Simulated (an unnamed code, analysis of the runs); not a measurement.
# Scatterers in a linear Cu chain, part 3 of 5

Aim: how strongly do single defects scatter electrons in this chain?

unnamed code; DFT LDA, plane waves, PAW; relaxation of a chain's period (the session's first sound run).

So far. Step 3 (Bands of the perfect wire): At the computed energy nearest the Fermi level there are 1 channel a spin, and the thermal average gives 1.13 G₀. Step 4 (Relaxation of the scattering region, 14 atoms, spin …): The largest force component on a free atom ends at 0.009 eV/Å, under the limit of 0.03. Li ends nearest to Cu at 2.29 Å, Cu at 2.63 Å and Cu at 2.80 Å. 2 atoms of the wire itself, hydrogen apart, moved by over 0.45 Å, up to 0.72 Å.

## Step 5: Transmission between the leads, 14 atoms, spin none, defect Li placed at the side, top site

This step: DFT LDA, plane waves, PAW; transmission of a junction in a chain (unnamed code).

The cell is now read as a scatterer between two semi-infinite leads, named by two sites one period apart. The scattering states in its self-consistent potential are matched to the leads' states at each energy. One point across is taken, as for a wire in vacuum.

input.yaml reads:

```yaml
crystal:
  lattice:
    - [7.5, 0.0, 0.0]
    - [0.0, 7.5, 0.0]
    - [0.0, 0.0, 28.7925090844]
  atoms:
    - { symbol: Cu, position: [0.5, 0.5, 1.0e-10] }
    - { symbol: Cu, position: [0.5, 0.5, 0.0769230771] }
    - { symbol: Cu, position: [0.5, 0.5, 0.1538461541] }
    - { symbol: Cu, position: [0.5, 0.5, 0.2307692311] }
    - { symbol: Cu, position: [0.5, 0.4405316395, 0.3096330544] }
    - { symbol: Cu, position: [0.5, 0.4928179724, 0.3890380741] }
    - { symbol: Cu, position: [0.5, 0.4213576495, 0.4668586581] }
    - { symbol: Cu, position: [0.5, 0.5321598174, 0.5409776233] }
    - { symbol: Cu, position: [0.5, 0.4809589687, 0.6200829003] }
    - { symbol: Cu, position: [0.5, 0.595616175, 0.6935197777] }
    - { symbol: Cu, position: [0.5, 0.5, 0.7692307691] }
    - { symbol: Cu, position: [0.5, 0.5, 0.8461538461] }
    - { symbol: Cu, position: [0.5, 0.5, 0.9230769231] }
    - { symbol: Li, position: [0.5, 0.7242625895, 0.4577517838] }
kpoints:
  mp_grid: { grid: [1, 1, 5] }
scf:
  occupations: { method: fermi_dirac, width: 0.05 }
hamiltonian:
  xc: lda
output:
  transmission:
    e_range: [-2, 2]
    de: 0.035
    kmesh: [1, 1]
    reduced_basis: true
    leads: [[12, 0]]
  dos: { projected: true, e_range: [-4, 3] }
  write_potential: true
  write_density: true
  volumetric_format: npy
  elf: true
```

Started as:

```sh
$ dft run input.yaml --threads 4 --pin off --max-ram 8192MiB --backend cpu --events-out ev --progress --plain --runs-dir out
```

Numbers of over 12 decimals in the logs are rounded to 6 here.

Log:

```text
[...]
Crystal: 14 atoms, lattice volume = 1619.579 Å³
Basis set: ecut = 420 eV, 31649 PW (Γ)
Bands: 150, of which v1, the nominal top of the filled ones, is band 125 counted from 1 (124 counted from 0)
Symmetry: 2 space group operations
[...]
k-points: 3 of 5 (time reversal used)
[...]
SCF iter   1: F=—  HF=-85393.859751 eV  |F-HF|=—  |Δ(HF+E_count)|=         —  Δρ=5.39e-3  dr2=5.29e-1  ethr=1.77e-3  ⟨swp⟩=7.3  Hψ=1937  notcnv=0  defer=20
[...]
SCF iter  18: F=-85393.804361 eV  HF=-85393.804361 eV  |F-HF|=5.33e-8  |Δ(HF+E_count)|=   5.97e-9  Δρ=1.58e-6  dr2=6.44e-8  ethr=4.00e-11  ⟨swp⟩=11.7  Hψ=1983  notcnv=0
SCF 1 converged in 18 iterations: F = -85393.804361 eV  dr2 = 6.44e-8
[...]
transmission: 36 of 216 steps passed
transmission: 72 of 216 steps passed
[...]
transmission: 216 of 216 steps passed
SCF converged after 18 iterations
Free energy (F): -85393.804361 eV
[...]
Internal energy: -85393.689549 eV  (E = F + TS)
E sigma→0 (E₀):  -85393.746955 eV
Entropy (-TS):   -0.114812 eV (-8.201 meV/atom)
Fermi energy:    -3.094921 eV
[...]
--- Band table (eV) ---
  k-point 0: bands = [... 121 lower, -3.3670, -3.2541, -3.2309, -3.2064, -2.6697, -2.6237, -1.3612, -1.2391, ... 21 higher]
  k-point 1: bands = [... 121 lower, -3.3637, -3.2535, -3.2305, -3.2072, -2.8927, -2.3741, -1.4726, -1.3355, ... 21 higher]
  k-point 2: bands = [... 121 lower, -3.3051, -3.2485, -3.2234, -3.2084, -3.1014, -2.0847, -1.7699, -1.3424, ... 21 higher]
--- Transmission ---
  basis      : 497 plane waves across, 36 finite elements along
  points     : 1, standing for a mesh of 1 x 1
  unconverged: the k-mesh may be too coarse, since an axis without vacuum has one point: set a kmesh with more there, and mesh_tolerance
[...]
crystal 0  : Cu1, at the sites [12, 0], period 2.2148 Å, over 15.50 Å; its Hamiltonian steps by up to 16.3 meV
[...]
filled         : 29.4 meV over the level at which it is neutral
    channels       : 1.000000e0 a spin
[...]
junction   : crystal 0 to crystal 0, 0.41 to 26.99 Å
    transmission   : 9.911085e-1 a spin
    error estimate : 4.183960e-5 a spin from the reduction of the transverse basis, at the most 2.039468e-3 at -0.775000 eV
    conductance    : 1.3657e14 S/m² at 300 K (1.3857e14 on every other energy)
    error estimate : 1.5 % from the energy spacing and 0.0 % from band edges of the leads and from resonances (wavevectors taken as independent; lower de), 0.0 % from the reduction of the transverse basis, 0.2 % from the steps of its leads' Hamiltonians or their offsets (lay more layers), 0.2 % from the distance to neutral
    resistance     : 1.3788e-3 Ω µm² beyond half of each lead's own
```

Wall time 1.9 min (4 threads of Arm Neoverse V1, shared host); peak memory 3.1 GiB.

This step gave:

```yaml
energy_at_zero_smearing: -85393.7470 eV
transmission_at_the_energy_nearest_the_fermi_level_one_spin: 0.9911
step_of_the_lead_s_hamiltonian: 16.3 meV
conductance_of_the_junction: 0.9915 G₀
```

The transmission, one spin by energy, zero at the Fermi level:

| energy (eV) | transmission, one spin |
| --- | --- |
| -2.00 | 0.0504 |
| -1.90 | 0.150 |
| -1.79 | 0.681 |
| -1.69 | 0.934 |
| -1.58 | 0.992 |
| -1.51 | 1.27 |
| -1.48 | 1.26 |
| -1.37 | 1.26 |
| -1.26 | 1.57 |
| -1.23 | 1.30 |
| -1.12 | 1.69 |
| -1.09 | 1.99 |
| -1.02 | 1.63 |
| -0.92 | 1.64 |
| -0.88 | 1.75 |
| -0.81 | 1.81 |
| -0.70 | 1.63 |
| -0.60 | 1.38 |
| -0.49 | 1.29 |
| -0.39 | 1.03 |
| -0.28 | 1.00 |
| -0.18 | 0.999 |
| -0.07 | 0.999 |
| -0.01 | 0.991 |
| 0.07 | 0.989 |
| 0.17 | 0.986 |
| 0.28 | 0.986 |
| 0.38 | 0.987 |
| 0.48 | 0.989 |
| 0.59 | 0.992 |
| 0.69 | 0.995 |
| 0.80 | 0.997 |
| 0.91 | 0.997 |
| 1.01 | 0.992 |
| 1.11 | 0.983 |
| 1.22 | 0.970 |
| 1.36 | 0.944 |
| 1.47 | 0.921 |
| 1.57 | 0.897 |
| 1.68 | 0.880 |
| 1.78 | 0.698 |
| 1.89 | 0.756 |
| 1.99 | 0.728 |

Open channels of the lead, one spin against energy, zero at the Fermi level:

| energy (eV) | open channels of the lead, one spin |
| --- | --- |
| -2.000 | 3 |
| -1.790 | 3 |
| -1.615 | 3 |
| -1.405 | 3 |
| -1.195 | 4 |
| -0.985 | 5 |
| -0.810 | 6 |
| -0.600 | 6 |
| -0.390 | 4 |
| -0.215 | 4 |
| -0.005 | 1 |
| 0.205 | 1 |
| 0.415 | 1 |
| 0.590 | 1 |
| 0.800 | 1 |
| 1.010 | 1 |
| 1.185 | 1 |
| 1.395 | 1 |
| 1.605 | 1 |
| 1.815 | 1 |

Projected DOS an atom over height of the atomic layer and energy from the Fermi level. Layers: Cu Cu Cu Cu Cu Cu LiCu Cu Cu Cu Cu Cu Cu (hydrogen named only where alone); broadened by a Gaussian of 0.15 eV, since few k-points sample the long cell.

Ten even steps from '0' (0.0 states/eV) to '9' (11.3 states/eV), each cell a mean:
```
0000000000000
0000000000000
0000000000000
0000000000000
0000000000000
0000000000000
2233100001332
4446400144544
7768920286776
7776840487777
4543391945345
2212281823222
1122243432221
2221123211122
1110013100011
0000012100000
0000001000000
0000000000000
0000000000000
0000000000000
0000000000000
0000000000000
```
Columns: height of the atomic layer (Å) from 2.9e-9 to 26.6; rows upwards: energy from the Fermi level (eV) from -3.98 to 1.47.

Valence density in the cb plane at fractional x = 0.500, with atoms of Cu and Li within 0.2 Å of it. It is the smooth field of the valence electrons, not physical close to the nuclei.

Ten steps, logarithmic in the rise over the least value, from '0' (0 e/Å³) to '9' (52 e/Å³), each cell a mean:
```
00000000000000000000000000000000000000000000
00000000000000000000000000000000000000000000
00000000000000000000000000000000000000000000
00000000000000000000000001000000000000000000
00000000000000000000000034300000000000000000
00000000000000000000000035400000000000000001
00000000000000000000000013100001100000000025
12100012100000000001110000000024521001110148
56521156520011100035531001100148951113531148
89731379831135521159961113321158952137962124
78621268731269841158851147852125531148973001
34310134310269841124421148962111110024641000
01000001000135420001100036741000000001110000
00000000000001100000000012210000000000000000
00000000000000000000000000000000000000000000
00000000000000000000000000000000000000000000
00000000000000000000000000000000000000000000
00000000000000000000000000000000000000000000
00000000000000000000000000000000000000000000
00000000000000000000000000000000000000000000
```
Columns run along c (16.0 Å, from fractional 0.15 to 0.70 of the cell), rows up along b (7.5 Å). Atoms in or near the plane, at fractional coordinates: Cu at (0.15, 0.50), Cu at (0.23, 0.50), Cu at (0.31, 0.44), Cu at (0.39, 0.49), Cu at (0.47, 0.42), Cu at (0.54, 0.53), Cu at (0.62, 0.48), Cu at (0.69, 0.60), Li at (0.46, 0.72).

ELF in the cb plane at fractional x = 0.500, with atoms of Cu and Li within 0.2 Å of it. It is the smooth field of the valence electrons, not physical close to the nuclei.

Ten even steps from '0' (0.02 × 1e-1) to '9' (9.93 × 1e-1), each cell a mean:
```
00000000000000000000000000000000000000000000
00000000000000000000110000000111000000000000
00000000000000000001330000001332100000000011
00000000000000000012440037300443210000000111
11111111110000000113440189801443211111111111
11111111111111111122442179801432211122221111
11122111111222222112333124203322111222222113
12122112112222222111223321133222211222122126
34212124311221122113322332233126731222222225
58521258521223222127731222222226732225742222
46422246422137622226632224632222322225841222
22212122222137621212222226841222112112321122
11122211122122211211122113421222222111211122
21122222222111111221222111111222211111111111
11111111111111111111222111111111111111111100
11100111111111111111111111111110000001111000
00000000000011110000000000000000000000000000
00000000000000000000000000000000000000000000
00000000000000000000000000000000000000000000
00000000000000000000000000000000000000000000
```
Columns run along c (16.0 Å, from fractional 0.15 to 0.70 of the cell), rows up along b (7.5 Å). Atoms in or near the plane, at fractional coordinates: Cu at (0.15, 0.50), Cu at (0.23, 0.50), Cu at (0.31, 0.44), Cu at (0.39, 0.49), Cu at (0.47, 0.42), Cu at (0.54, 0.53), Cu at (0.62, 0.48), Cu at (0.69, 0.60), Li at (0.46, 0.72).

Electrostatic potential energy in the cb plane at fractional x = 0.500, with atoms of Cu and Li within 0.2 Å of it. With pseudopotentials it is smooth inside the atoms' cores, unlike the true potential.

Values in eV, 11 rows by 16 columns, each cell a mean:
```
  2   2   2   2   2   2   1   0  -1  -2  -1   1   2   2   2   2
  2   2   2   2   2   2   1   0  -4  -7  -2   1   2   2   2   2
  2   2   2   2   2   2   1   0 -12 -29  -3   0   1   2   2  -1
 -1   1  -1   0   2   2   0  -2  -9 -22  -3  -8  -2   1   0 -22
-35  -9 -32 -14  -4  -5 -11 -30  -4  -6  -6 -46 -19 -17 -16 -35
-54 -19 -50 -27 -33 -34 -25 -52 -12 -41 -14 -46 -20 -42 -38 -11
-21  -5 -19  -8 -33 -35  -9 -24 -13 -53 -16  -8  -3 -23 -20   0
  1   1   1   1  -5  -5   0   0  -2 -17  -3   1   1  -1   0   2
  2   2   2   2   1   1   2   1   1  -1   0   1   2   2   2   2
  2   2   2   2   2   2   2   1   1   0   1   1   2   2   2   2
  2   2   2   2   2   2   1   1   0   0   0   1   2   2   2   2
```
Columns run along c (16.0 Å, from fractional 0.15 to 0.70 of the cell; values clipped at the 3rd and 97th percentile), rows up along b (7.5 Å). Atoms in or near the plane, at fractional coordinates: Cu at (0.15, 0.50), Cu at (0.23, 0.50), Cu at (0.31, 0.44), Cu at (0.39, 0.49), Cu at (0.47, 0.42), Cu at (0.54, 0.53), Cu at (0.62, 0.48), Cu at (0.69, 0.60), Li at (0.46, 0.72).

By hand: the program gives 1.3657 × 10^14 S/m² over the cell's cross-section of 56.25 Å² = 5.625 × 10^-19 m², so one cell conducts 7.682 × 10^-5 S. Divided by G0 = 2e²/h = 7.748 × 10^-5 S this is 0.991 G0, a resistance of 13.0 kΩ.

The conductance is 0.991 G₀, with 1 channel a spin open in the lead. The lead's Hamiltonian steps by 16.3 meV, which the program lets pass, though it counts in the error estimate.

## Step 6: Conductance and thermopower from T(E), 14 atoms

This step: Landauer integrals over the computed T(E), interpolated linearly between its energies (analysis of the runs above).

Conductance and thermopower are moments of T(E) over the thermal window; sliding the window along E stands for a gate that leaves T(E) rigid.

Numbers from this step:

- conductance at 300 K, interpolated from T(E): 0.9915 G₀
- thermopower at 300 K: 0.3695 μV/K
- Lorenz number over L0: 1.000

T(E) held rigid; rough near sharp steps of T(E). The conductance at 300 K by shift of the leads' level:

| shift of the leads' level (eV) | conductance at 300 K (G₀) |
| --- | --- |
| -1.65 | 0.743 |
| -1.55 | 1.09 |
| -1.45 | 1.18 |
| -1.40 | 1.17 |
| -1.30 | 1.36 |
| -1.20 | 1.29 |
| -1.10 | 1.72 |
| -1.05 | 1.74 |
| -0.95 | 1.61 |
| -0.85 | 1.50 |
| -0.75 | 1.68 |
| -0.65 | 1.50 |
| -0.60 | 1.37 |
| -0.50 | 1.24 |
| -0.40 | 1.07 |
| -0.30 | 1.01 |
| -0.20 | 1.00 |
| -0.15 | 0.998 |
| -0.05 | 0.995 |
| 0.05 | 0.989 |
| 0.15 | 0.987 |
| 0.20 | 0.986 |
| 0.30 | 0.986 |
| 0.40 | 0.987 |
| 0.50 | 0.990 |
| 0.60 | 0.993 |
| 0.65 | 0.994 |
| 0.75 | 0.996 |
| 0.85 | 0.997 |
| 0.95 | 0.995 |
| 1.05 | 0.989 |
| 1.10 | 0.984 |
| 1.20 | 0.972 |
| 1.30 | 0.956 |
| 1.40 | 0.936 |
| 1.45 | 0.924 |
| 1.55 | 0.901 |
| 1.65 | 0.860 |

T(E) held rigid; rough near sharp steps of T(E). The thermopower at 300 K by shift of the leads' level:

| shift of the leads' level (eV) | thermopower at 300 K (μV/K) |
| --- | --- |
| -1.65 | -13.5 |
| -1.55 | -21.5 |
| -1.40 | -4.32 |
| -1.30 | -7.87 |
| -1.20 | -4.93 |
| -1.10 | -11.7 |
| -0.95 | 2.43 |
| -0.85 | -1.49 |
| -0.75 | 1.58 |
| -0.65 | 11.1 |
| -0.50 | 7.94 |
| -0.40 | 8.41 |
| -0.30 | 1.57 |
| -0.15 | 0.259 |
| -0.05 | 0.434 |
| 0.05 | 0.258 |
| 0.15 | 0.136 |
| 0.30 | -0.0364 |
| 0.40 | -0.142 |
| 0.50 | -0.212 |
| 0.65 | -0.207 |
| 0.75 | -0.114 |
| 0.85 | 0.0542 |
| 0.95 | 0.292 |
| 1.10 | 0.746 |
| 1.20 | 1.08 |
| 1.30 | 1.41 |
| 1.40 | 1.69 |
| 1.55 | 2.13 |
| 1.65 | 9.61 |

The two levels move by half the bias each and T(E) is held rigid. The current from the zero-bias T(E) by bias:

| bias (V) | current from the zero-bias T(E) (μA) |
| --- | --- |
| 0.000 | 0 |
| 0.100 | 7.68 |
| 0.200 | 15.4 |
| 0.300 | 23.1 |
| 0.400 | 30.8 |
| 0.500 | 38.5 |
| 0.600 | 46.2 |
| 0.700 | 53.9 |
| 0.800 | 61.8 |
| 0.900 | 69.9 |
| 1.000 | 78.4 |
| 1.100 | 87.1 |
| 1.200 | 96.1 |
| 1.300 | 105 |
| 1.400 | 115 |
| 1.500 | 126 |
| 1.600 | 136 |
| 1.700 | 146 |
| 1.800 | 156 |
| 1.900 | 166 |
| 2.000 | 176 |

By hand, Mott's formula: S = −(π²k²T/3e) d ln T/dE, and π²k²T/3e = 7.33 μV/K × eV at 300 K. The computed T is 0.999 at -0.075 eV and 0.989 at +0.065 eV, so d ln T/dE ≈ -0.0754 per eV and S ≈ 0.553 μV/K, against 0.369 from the integrals.

The thermopower is 0.369 μV/K. The Lorenz ratio is 1.00, where the Wiedemann-Franz law gives 1. Moving the level by up to 0.1 eV either way gives 0.19 to 0.43 μV/K.

(Continued in part 4 of 5.)

[Logs are printed without paths, hosts, clocks, repeated set-up lines and the standing remarks that a program may print on its own settings, such as how far it seeks lower states.]

[Hosts, paths, dates, database ids (printed as entryN), source tags and the programs' standing remarks are cut or masked in the printed files.]
